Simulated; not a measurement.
# LiGeN (P6_3mc): the gap under strain at three levels, part 3 of 4

Does the cheap functional get the change of gap under strain right for LiGeN (P6_3mc)?

A semilocal functional, HSE06 and G0W0, plane waves, PAW. Known limits of the many-body steps: not at the basis limit; no spin-orbit coupling.

So far. Step 9 (Hydrostatic +2.0 %: HSE06): The gap stands +0.78 eV against PBE. Step 11 (Hydrostatic -1.0 %: PBE): The gap is indirect, with the least direct gap 0.97 eV higher.

**12. Hydrostatic -1.0 %: G0W0**

This step: G0W0 on PBE, plane waves, PAW; PAW set soft_1.

input.yaml

```yaml
crystal:
  lattice:
    - [2.9822844501, 0.0, 0.0]
    - [-1.491142225, 2.5827340951, 0.0]
    - [0.0, 0.0, 9.32526441]
  atoms:
    - { symbol: Li, position: [0.6666666667, 0.3333333333, 0.7429119731] }
    - { symbol: Li, position: [0.3333333333, 0.6666666667, 0.2429119731] }
    - { symbol: Ge, position: [0.0, 0.0, 0.4972297747] }
    - { symbol: Ge, position: [0.0, 0.0, 0.9972297747] }
    - { symbol: "N", position: [0.3333333333, 0.6666666667, 0.6044962521] }
    - { symbol: "N", position: [0.6666666667, 0.3333333333, 0.1044962521] }
kpoints:
  mp_grid: { grid: [6, 6, 2] }
hamiltonian:
  xc: pbe
  pseudopotentials: { kind: paw, paw: { folder: soft_1 } }
scf:
  occupations: { method: fixed }
gw:
  n_empty_bands: 278
  ecut_chi: 140
  qp_bands: [v2, c2]
  qp_kpoints: band_edges
  screening: { model: contour_deformation }
```

Run with:

```bash
> dft run input.yaml --threads 2 --pin off --max-ram 92160MiB --backend cuda --events-out ev --progress --plain --runs-dir out --devices 1 --max-vram 13GiB
```

Numbers of over 12 decimals in the logs are rounded to 6 here.

Log:

```text
GPUs: using 1 of 1 available (devices: 1).
[...]
GPU FFT provider: cuFFT
GPU libraries: cuBLAS 13.8.2, cuFFT 12.4.0, cuSOLVER 12.3.4
Crystal: 6 atoms, lattice volume = 71.827 Å³
Basis set: ecut = 420 eV, 1375 PW (Γ)
Bands: 28, of which v1, the nominal top of the filled ones, is band 22 counted from 1 (21 counted from 0)
Symmetry: 12 space group operations
[...]
k-points: 14 of 72
[...]
1    24     11.3472   -10.3855    -4.4466   -15.3279  0.7723    11.8470    11.8431  root
[...]
13    21      7.1247   -15.9174     1.4589   -13.8053  0.7579     6.4631     6.4716  root
    13    22      7.1247   -15.9174     1.4589   -13.8053  0.7579     6.4631     6.4716  root
    13    23     10.3031    -8.8381    -3.6313   -12.6706  0.7732    10.5048    10.5043  root
    13    24     10.3031    -8.8381    -3.6313   -12.6706  0.7732    10.5048    10.5043  root
[key lines of the parts left out:]
SCF converged after 9 iterations
Free energy (F): -9769.080395 eV
Fermi energy:    7.886023 eV
```

Elapsed: 20 s, on 1 × NVIDIA H100 80GB HBM3 (shared by 6 runs) with 2 threads of AMD EPYC 7R13 (Zen 3), shared host; peak memory 1.3 GiB; 23 s of CPU time.

This step gave:

| Item | Value |
| --- | --- |
| bands summed | 300 |
| RPA ε∞ on this mesh (eigenvalues) | 5.754, 8.673, 8.673 |
| plane waves in the screening matrix | 263 |
| G0W0 gap on the mesh | 2.147 eV |
| k of the valence top | 0.1667, 0.1667, 0 |
| k of the conduction bottom | 0, -0.5, 0 |
| starting gap on the mesh | 1.491 eV |
| least direct G0W0 gap on the computed points | 3.298 eV |

The gap on the mesh goes from 1.49 eV to 2.15 eV, a correction of +0.66 eV. Between the two edge states, bare exchange in place of the xc potential would open the gap by 6.00 eV, and correlation takes back 5.35 eV.

**13. Hydrostatic -1.0 %: HSE06**

This step: DFT, HSE06, plane waves, PAW; PAW set soft_1.

input.yaml, as its differences from that of step 12:

```diff
@@ -14,4 +14,15 @@
   mp_grid: { grid: [6, 6, 2] }
+  band_path:
+    path:
+      - [0.0, 0.0, 0.0]
+      - [0.5, 0.0, 0.0]
+      - [0.33333333, 0.33333333, 0.0]
+      - [0.0, 0.0, 0.5]
+      - [0.5, 0.0, 0.5]
+      - [0.33333333, 0.33333333, 0.5]
+      - [0.133333332, 0.133333332, 0.0]
+      - [0.45, 0.0, 0.0]
+    npoints: 1
 hamiltonian:
-  xc: pbe
+  xc: hse06
   pseudopotentials: { kind: paw, paw: { folder: soft_1 } }
@@ -19,7 +30,8 @@
   occupations: { method: fixed }
-gw:
-  n_empty_bands: 278
-  ecut_chi: 140
-  qp_bands: [v2, c2]
-  qp_kpoints: band_edges
-  screening: { model: contour_deformation }
+  n_extra_bands: 6
+output:
+  eigenvalues: true
+  write_density: true
+  write_potential: true
+  elf: true
+  volumetric_format: npy
```

Log:

```text
[...]
GPUs: using 1 of 1 available (devices: 1).
[...]
GPU FFT provider: cuFFT
GPU libraries: cuBLAS 13.8.2, cuFFT 12.4.0, cuSOLVER 12.3.4
Crystal: 6 atoms, lattice volume = 71.827 Å³
Basis set: ecut = 420 eV, 1375 PW (Γ)
Bands: 28, of which v1, the nominal top of the filled ones, is band 22 counted from 1 (21 counted from 0)
Symmetry: 12 space group operations
[...]
k-points: 14 of 72
[...]
Fermi energy:    7.321471 eV
[...]
--- Band table (eV; the first three rows and the last of 14) ---
  k-point 0: bands = [... 18 lower, 6.1066, 6.1075, 6.1075, 6.9252, 11.1716, 12.2797, 15.8107, 16.4643, ... 2 higher]
  k-point 1: bands = [... 18 lower, 6.1070, 6.1070, 6.1070, 6.1070, 11.8821, 11.8821, 16.1276, 16.1276, ... 2 higher]
  k-point 2: bands = [... 18 lower, 4.9733, 5.5810, 5.6098, 7.1616, 12.2503, 13.5674, 14.6777, 14.9311, ... 2 higher]
  k-point 13: bands = [... 18 lower, 3.7229, 3.7229, 6.6197, 6.6197, 10.5151, 10.5151, 12.7683, 12.7683, ... 2 higher]
[key lines of the parts left out:]
Free energy (F): -9770.681340 eV
```

Run time: 27 s. Hardware: 1 × NVIDIA H100 80GB HBM3 (shared by 6 runs) with 2 threads; peak memory 1.3 GiB; 26 s of CPU time.

This step gave:

```
gap                  : 2.207 eV
valence top at       : K
conduction bottom at : M
least direct gap     : 3.206 eV
```

The gap stands +0.72 eV against PBE, and the valence top moves to (0.333, 0.333, 0.000).

**14. Uniaxial along z +1.5 %: relaxing the ions**

This step: DFT, PBE, plane waves, PAW; PAW set soft_1.

The cell differs from the one that the last finished run ended in (a 2.982 → 3.012 Å, b 2.982 → 3.012 Å, c 9.325 → 9.561 Å).

input.yaml

```yaml
crystal:
  lattice:
    - [3.0124085355, 0.0, 0.0]
    - [-1.5062042677, 2.6088223183, 0.0]
    - [0.0, 0.0, 9.560750885]
  atoms:
    - { symbol: Li, position: [0.6666666667, 0.3333333333, 0.7416894063] }
    - { symbol: Li, position: [0.3333333333, 0.6666666667, 0.2416894063] }
    - { symbol: Ge, position: [0.0, 0.0, 0.4984916932] }
    - { symbol: Ge, position: [0.0, 0.0, 0.9984916932] }
    - { symbol: "N", position: [0.3333333333, 0.6666666667, 0.6044569004] }
    - { symbol: "N", position: [0.6666666667, 0.3333333333, 0.1044569004] }
kpoints:
  mp_grid: { grid: [9, 9, 2] }
hamiltonian:
  xc: pbe
  pseudopotentials: { kind: paw, paw: { folder: soft_1 } }
scf:
  occupations: { method: fermi_dirac, width: 0.02 }
relax:
  f_tol: 0.01
```

Log:

```text
GPUs: using 1 of 1 available (devices: 1).
[...]
GPU FFT provider: cuFFT
GPU libraries: cuBLAS 13.8.2, cuFFT 12.4.0, cuSOLVER 12.3.4
Crystal: 6 atoms, lattice volume = 75.136 Å³
Basis set: ecut = 420 eV, 1411 PW (Γ), exchange–correlation on 48×48×128 points (8 copies of the dense FFT grid, shifted against one another)
Bands: 28, of which v1, the nominal top of the filled ones, is band 22 counted from 1 (21 counted from 0)
[...]
F+E_penalty+E_count = -9769.10844881 eV   max|allowed force component| = 2.350e-4 eV/Å
  atoms:
    - { symbol: Li, position: [0.666667, 0.333333, 0.740568] }
    - { symbol: Li, position: [0.333333, 0.666667, 0.240568] }
    - { symbol: Ge, position: [3.279135253958686e-19, 0, 0.499608] }
    - { symbol: Ge, position: [3.2791352539586827e-19, 0, 0.999608] }
    - { symbol: N, position: [0.333333, 0.666667, 0.604462] }
    - { symbol: N, position: [0.666667, 0.333333, 0.104462] }
[key lines of the parts left out:]
SCF converged after 6 iterations
Free energy (F): -9769.108449 eV
Fermi energy:    8.207100 eV
```

Elapsed: 19 s, on 1 × NVIDIA H100 80GB HBM3 (shared by 6 runs) with 2 threads; peak memory 0.96 GiB.

Relaxation path:

| step | energy less that of the first step (eV) | largest force component (eV/Å) |
| --- | --- | --- |
| 1 | 0.0000 | 0.2368 |
| 2 | -0.0033 | 0.0211 |
| 3 | -0.0033 | 0.0002 |

Forces are held to the 12 operations that the run works with; a distortion that breaks them can't arise in this run.

The atoms that moved most (Å):

| atom | dx | dy | dz | length |
| --- | --- | --- | --- | --- |
| Li2 | 0.000 | 0.000 | -0.011 | 0.011 |
| Li1 | 0.000 | 0.000 | -0.011 | 0.011 |
| Ge3 | 0.000 | 0.000 | 0.011 | 0.011 |
| Ge4 | 0.000 | 0.000 | 0.011 | 0.011 |

Final coordinates:

```xyz
6
Lattice="3.0124 0.0000 0.0000 -1.5062 2.6088 0.0000 0.0000 0.0000 9.5608" Properties=species:S:1:pos:R:3 pbc="T T T"
Li    1.5062    0.8696    7.0804
Li    0.0000    1.7392    2.3000
Ge    0.0000    0.0000    4.7766
Ge    0.0000    0.0000    9.5570
N     0.0000    1.7392    5.7791
N     1.5062    0.8696    0.9987
```

**15. Uniaxial along z +1.5 %: PBE**

input.yaml

```yaml
crystal:
  lattice:
    - [3.0124085355, 0.0, 0.0]
    - [-1.5062042677, 2.6088223183, 0.0]
    - [0.0, 0.0, 9.560750885]
  atoms:
    - { symbol: Li, position: [0.6666666667, 0.3333333333, 0.7405677267] }
    - { symbol: Li, position: [0.3333333333, 0.6666666667, 0.2405677267] }
    - { symbol: Ge, position: [0.0, 0.0, 0.4996084336] }
    - { symbol: Ge, position: [0.0, 0.0, 0.9996084336] }
    - { symbol: "N", position: [0.3333333333, 0.6666666667, 0.6044618396] }
    - { symbol: "N", position: [0.6666666667, 0.3333333333, 0.1044618396] }
kpoints:
  mp_grid: { grid: [12, 12, 4] }
  band_path:
    path:
      - [0.0, 0.0, 0.0]
      - [0.5, 0.0, 0.0]
      - [0.33333333, 0.33333333, 0.0]
      - [0.0, 0.0, 0.5]
      - [0.5, 0.0, 0.5]
      - [0.33333333, 0.33333333, 0.5]
      - [0.133333332, 0.133333332, 0.0]
      - [0.45, 0.0, 0.0]
    npoints: 1
hamiltonian:
  xc: pbe
  pseudopotentials: { kind: paw, paw: { folder: soft_1 } }
scf:
  occupations: { method: fermi_dirac, width: 0.02 }
  n_extra_bands: 6
output:
  eigenvalues: true
  forces: true
  stress: true
```

Log:

```text
[...]
GPUs: using 1 of 1 available (devices: 1).
[...]
GPU FFT provider: cuFFT
GPU libraries: cuBLAS 13.8.2, cuFFT 12.4.0, cuSOLVER 12.3.4
Crystal: 6 atoms, lattice volume = 75.136 Å³
Basis set: ecut = 420 eV, 1411 PW (Γ), exchange–correlation on 48×48×128 points (8 copies of the dense FFT grid, shifted against one another)
[...]
k-point 0: bands = [... 18 lower, 6.3444, 6.3457, 6.3457, 7.0663, 9.8768, 10.9121, 14.3045, 14.7437, ... 2 higher]
  k-point 1: bands = [... 18 lower, 6.3446, 6.3454, 6.3454, 6.6899, 10.1277, 10.8224, 14.3665, 14.6783, ... 2 higher]
  k-point 2: bands = [... 18 lower, 6.3450, 6.3450, 6.3450, 6.3450, 10.5449, 10.5449, 14.5204, 14.5204, ... 2 higher]
  k-point 56: bands = [... 18 lower, 4.3166, 4.3166, 6.6635, 6.6635, 9.8677, 9.8677, 11.8010, 11.8010, ... 2 higher]
[key lines of the parts left out:]
SCF converged after 7 iterations
Free energy (F): -9769.109958 eV
Fermi energy:    8.142929 eV
P = ⅓ Tr σ = -0.3149 GPa (-3.149 kbar)
```

Wall time 7.6 s (1 × NVIDIA H100 80GB HBM3 (shared by 6 runs) with 2 threads); peak memory 0.93 GiB.

This step gave:

```yaml
pressure: -0.3149 GPa
gap: 1.518 eV
valence_top_at: k = (0.167, 0.167, 0.000)
conduction_bottom_at: M
least_direct_gap: 2.418 eV
```

The gap is indirect, with the least direct gap 0.90 eV higher.

**16. Uniaxial along z +1.5 %: G0W0**

This step: G0W0 on PBE, plane waves, PAW; PAW set soft_1.

input.yaml, the sections that differ from step 15:

```yaml
kpoints:
  mp_grid: { grid: [6, 6, 2] }
scf:
  occupations: { method: fixed }
gw:
  n_empty_bands: 278
  ecut_chi: 140
  qp_bands: [v2, c2]
  qp_kpoints: band_edges
  screening: { model: contour_deformation }
# crystal, hamiltonian: as in step 15
# output: removed
```

Log:

```text
GPUs: using 1 of 1 available (devices: 1).
[...]
GPU FFT provider: cuFFT
GPU libraries: cuBLAS 13.8.2, cuFFT 12.4.0, cuSOLVER 12.3.4
Crystal: 6 atoms, lattice volume = 75.136 Å³
Basis set: ecut = 420 eV, 1411 PW (Γ)
Bands: 28, of which v1, the nominal top of the filled ones, is band 22 counted from 1 (21 counted from 0)
Symmetry: 12 space group operations
[...]
k-points: 14 of 72
[...]
1    24     10.5477   -10.2857    -4.3044   -15.0709  0.7708    11.0320    11.0285  root
[...]
13    21      6.6647   -15.8799     1.4632   -13.7721  0.7556     6.0119     6.0201  root
    13    22      6.6647   -15.8799     1.4632   -13.7721  0.7556     6.0119     6.0201  root
    13    23      9.8691    -8.6351    -3.6438   -12.4881  0.7708    10.0789    10.0783  root
    13    24      9.8691    -8.6351    -3.6438   -12.4881  0.7708    10.0789    10.0783  root
[key lines of the parts left out:]
SCF converged after 9 iterations
Free energy (F): -9769.096877 eV
Fermi energy:    7.368609 eV
```

Wall time 17 s (1 × NVIDIA H100 80GB HBM3 (shared by 6 runs) with 2 threads); peak memory 1.3 GiB; 20 s of CPU time.

Numbers from this step:

- bands summed: 300
- RPA ε∞ on this mesh (eigenvalues): 5.763, 8.507, 8.507
- plane waves in the screening matrix: 265
- G0W0 gap on the mesh: 2.177 eV
- k of the valence top: 0.1667, 0.1667, 0
- k of the conduction bottom: 0, -0.5, 0
- starting gap on the mesh: 1.516 eV
- least direct G0W0 gap on the computed points: 3.257 eV

The gap on the mesh goes from 1.52 eV to 2.18 eV, a correction of +0.66 eV. Between the two edge states, bare exchange in place of the xc potential would open the gap by 6.01 eV, and correlation takes back 5.35 eV.

**17. Uniaxial along z +1.5 %: HSE06**

This step: DFT, HSE06, plane waves, PAW; PAW set soft_1.

input.yaml, as its differences from that of step 16:

```diff
@@ -14,4 +14,15 @@
   mp_grid: { grid: [6, 6, 2] }
+  band_path:
+    path:
+      - [0.0, 0.0, 0.0]
+      - [0.5, 0.0, 0.0]
+      - [0.33333333, 0.33333333, 0.0]
+      - [0.0, 0.0, 0.5]
+      - [0.5, 0.0, 0.5]
+      - [0.33333333, 0.33333333, 0.5]
+      - [0.133333332, 0.133333332, 0.0]
+      - [0.45, 0.0, 0.0]
+    npoints: 1
 hamiltonian:
-  xc: pbe
+  xc: hse06
   pseudopotentials: { kind: paw, paw: { folder: soft_1 } }
@@ -19,7 +30,8 @@
   occupations: { method: fixed }
-gw:
-  n_empty_bands: 278
-  ecut_chi: 140
-  qp_bands: [v2, c2]
-  qp_kpoints: band_edges
-  screening: { model: contour_deformation }
+  n_extra_bands: 6
+output:
+  eigenvalues: true
+  write_density: true
+  write_potential: true
+  elf: true
+  volumetric_format: npy
```

Log:

```text
[...]
GPUs: using 1 of 1 available (devices: 1).
[...]
GPU FFT provider: cuFFT
GPU libraries: cuBLAS 13.8.2, cuFFT 12.4.0, cuSOLVER 12.3.4
Crystal: 6 atoms, lattice volume = 75.136 Å³
Basis set: ecut = 420 eV, 1411 PW (Γ)
Bands: 28, of which v1, the nominal top of the filled ones, is band 22 counted from 1 (21 counted from 0)
Symmetry: 12 space group operations
[...]
k-points: 14 of 72
[...]
Fermi energy:    6.785378 eV
[...]
--- Band table (eV; the first three rows and the last of 14) ---
  k-point 0: bands = [... 18 lower, 5.6051, 5.6062, 5.6062, 6.4051, 10.3092, 11.4804, 14.8430, 15.4078, ... 2 higher]
  k-point 1: bands = [... 18 lower, 5.6056, 5.6056, 5.6056, 5.6056, 11.0527, 11.0527, 15.1111, 15.1111, ... 2 higher]
  k-point 2: bands = [... 18 lower, 4.5941, 5.0958, 5.1193, 6.6413, 11.3898, 12.7479, 14.0015, 14.2545, ... 2 higher]
  k-point 13: bands = [... 18 lower, 3.3244, 3.3244, 6.1653, 6.1653, 10.0900, 10.0900, 12.2305, 12.2305, ... 2 higher]
[key lines of the parts left out:]
Free energy (F): -9770.648112 eV
```

Elapsed: 25 s, on 1 × NVIDIA H100 80GB HBM3 (shared by 6 runs) with 2 threads; peak memory 1.3 GiB.

This step gave:

| Item | Value |
| --- | --- |
| gap | 2.259 eV |
| valence top at | K |
| conduction bottom at | M |
| least direct gap | 3.167 eV |

The gap stands +0.74 eV against PBE, and the valence top moves to (0.333, 0.333, 0.000).

**18. Biaxial in xy +0.5 %: relaxing the ions**

This step: DFT, PBE, plane waves, PAW; PAW set soft_1.

The cell differs from the one that the last finished run ended in (a 3.012 → 3.027 Å, b 3.012 → 3.027 Å, c 9.561 → 9.419 Å).

input.yaml

```yaml
crystal:
  lattice:
    - [3.0274705782, 0.0, 0.0]
    - [-1.5137352891, 2.6218664299, 0.0]
    - [0.0, 0.0, 9.419459]
  atoms:
    - { symbol: Li, position: [0.6666666667, 0.3333333333, 0.7416894063] }
    - { symbol: Li, position: [0.3333333333, 0.6666666667, 0.2416894063] }
    - { symbol: Ge, position: [0.0, 0.0, 0.4984916932] }
    - { symbol: Ge, position: [0.0, 0.0, 0.9984916932] }
    - { symbol: "N", position: [0.3333333333, 0.6666666667, 0.6044569004] }
    - { symbol: "N", position: [0.6666666667, 0.3333333333, 0.1044569004] }
kpoints:
  mp_grid: { grid: [9, 9, 2] }
hamiltonian:
  xc: pbe
  pseudopotentials: { kind: paw, paw: { folder: soft_1 } }
scf:
  occupations: { method: fermi_dirac, width: 0.02 }
relax:
  f_tol: 0.01
```

Log:

```text
GPUs: using 1 of 1 available (devices: 1).
[...]
GPU FFT provider: cuFFT
GPU libraries: cuBLAS 13.8.2, cuFFT 12.4.0, cuSOLVER 12.3.4
Crystal: 6 atoms, lattice volume = 74.768 Å³
Basis set: ecut = 420 eV, 1435 PW (Γ), exchange–correlation on 48×48×128 points (8 copies of the dense FFT grid, shifted against one another)
Bands: 28, of which v1, the nominal top of the filled ones, is band 22 counted from 1 (21 counted from 0)
[...]
--- Relaxed structure (2 steps of the walk, 2 accepted, 0 SCFs on fresh bases) ---
  F+E_penalty+E_count = -9769.11128843 eV   max|allowed force component| = 2.610e-3 eV/Å
  atoms:
    - { symbol: Li, position: [0.666667, 0.333333, 0.741518] }
    - { symbol: Li, position: [0.333333, 0.666667, 0.241518] }
    - { symbol: Ge, position: [0, 0, 0.498678] }
    - { symbol: Ge, position: [0, 0, 0.998678] }
    - { symbol: N, position: [0.333333, 0.666667, 0.604442] }
    - { symbol: N, position: [0.666667, 0.333333, 0.104442] }
[key lines of the parts left out:]
SCF converged after 6 iterations
Free energy (F): -9769.111288 eV
Fermi energy:    8.280579 eV
```

Wall time 7.3 s (1 × NVIDIA H100 80GB HBM3 (shared by 6 runs) with 2 threads); peak memory 0.96 GiB; 5.5 s of CPU time.

Hardly anything moved in the relaxation; the energy changed by under 0.2 meV an atom.

**19. Biaxial in xy +0.5 %: PBE**

input.yaml

```yaml
crystal:
  lattice:
    - [3.0274705782, 0.0, 0.0]
    - [-1.5137352891, 2.6218664299, 0.0]
    - [0.0, 0.0, 9.419459]
  atoms:
    - { symbol: Li, position: [0.6666666667, 0.3333333333, 0.7415179197] }
    - { symbol: Li, position: [0.3333333333, 0.6666666667, 0.2415179197] }
    - { symbol: Ge, position: [0.0, 0.0, 0.4986783162] }
    - { symbol: Ge, position: [0.0, 0.0, 0.9986783162] }
    - { symbol: "N", position: [0.3333333333, 0.6666666667, 0.604441764] }
    - { symbol: "N", position: [0.6666666667, 0.3333333333, 0.104441764] }
kpoints:
  mp_grid: { grid: [12, 12, 4] }
  band_path:
    path:
      - [0.0, 0.0, 0.0]
      - [0.5, 0.0, 0.0]
      - [0.33333333, 0.33333333, 0.0]
      - [0.0, 0.0, 0.5]
      - [0.5, 0.0, 0.5]
      - [0.33333333, 0.33333333, 0.5]
      - [0.133333332, 0.133333332, 0.0]
      - [0.45, 0.0, 0.0]
    npoints: 1
hamiltonian:
  xc: pbe
  pseudopotentials: { kind: paw, paw: { folder: soft_1 } }
scf:
  occupations: { method: fermi_dirac, width: 0.02 }
  n_extra_bands: 6
output:
  eigenvalues: true
  forces: true
  stress: true
```

Log:

```text
[...]
GPUs: using 1 of 1 available (devices: 1).
[...]
GPU FFT provider: cuFFT
GPU libraries: cuBLAS 13.8.2, cuFFT 12.4.0, cuSOLVER 12.3.4
Crystal: 6 atoms, lattice volume = 74.768 Å³
Basis set: ecut = 420 eV, 1435 PW (Γ), exchange–correlation on 48×48×128 points (8 copies of the dense FFT grid, shifted against one another)
[...]
k-point 0: bands = [... 18 lower, 6.3429, 6.3440, 6.3440, 7.2329, 9.9324, 10.8769, 14.5968, 15.0122, ... 2 higher]
  k-point 1: bands = [... 18 lower, 6.3430, 6.3437, 6.3437, 6.8467, 10.1679, 10.7977, 14.6573, 14.9518, ... 2 higher]
  k-point 2: bands = [... 18 lower, 6.3433, 6.3433, 6.3433, 6.3433, 10.5498, 10.5498, 14.8048, 14.8048, ... 2 higher]
  k-point 56: bands = [... 18 lower, 4.3882, 4.3882, 6.6707, 6.6707, 9.9169, 9.9169, 11.8706, 11.8706, ... 2 higher]
[key lines of the parts left out:]
SCF converged after 8 iterations
Free energy (F): -9769.112715 eV
Fermi energy:    8.218263 eV
P = ⅓ Tr σ = -0.6515 GPa (-6.515 kbar)
```

The job ended after 8 s (1 × NVIDIA H100 80GB HBM3 (shared by 6 runs) with 2 threads; peak memory 0.93 GiB; 5 s of CPU time).

This step gave:

* pressure: -0.6515 GPa
* gap: 1.418 eV
* valence top at: k = (0.133, 0.133, 0.000)
* conduction bottom at: M
* least direct gap: 2.394 eV

The gap is indirect, with the least direct gap 0.98 eV higher.

[end of part 3 of 4]

[Paths, hosts, dates, memory and timing lines, banners, echoed tables and standing remarks are left out of the program output.]

[Logs are printed without paths, hosts, clocks, repeated set-up lines and the standing remarks that a program may print on its own settings, such as how far it seeks lower states.]

[Runs of the session that timed out or met a known fault of the program may be left out.]

[Cells called generated may have been cut or substituted from an entry of the Crystallography Open Database or the Materials Project.]

[Hosts, paths, dates, database ids (printed as entryN), source tags and the programs' standing remarks are cut or masked in the printed files.]
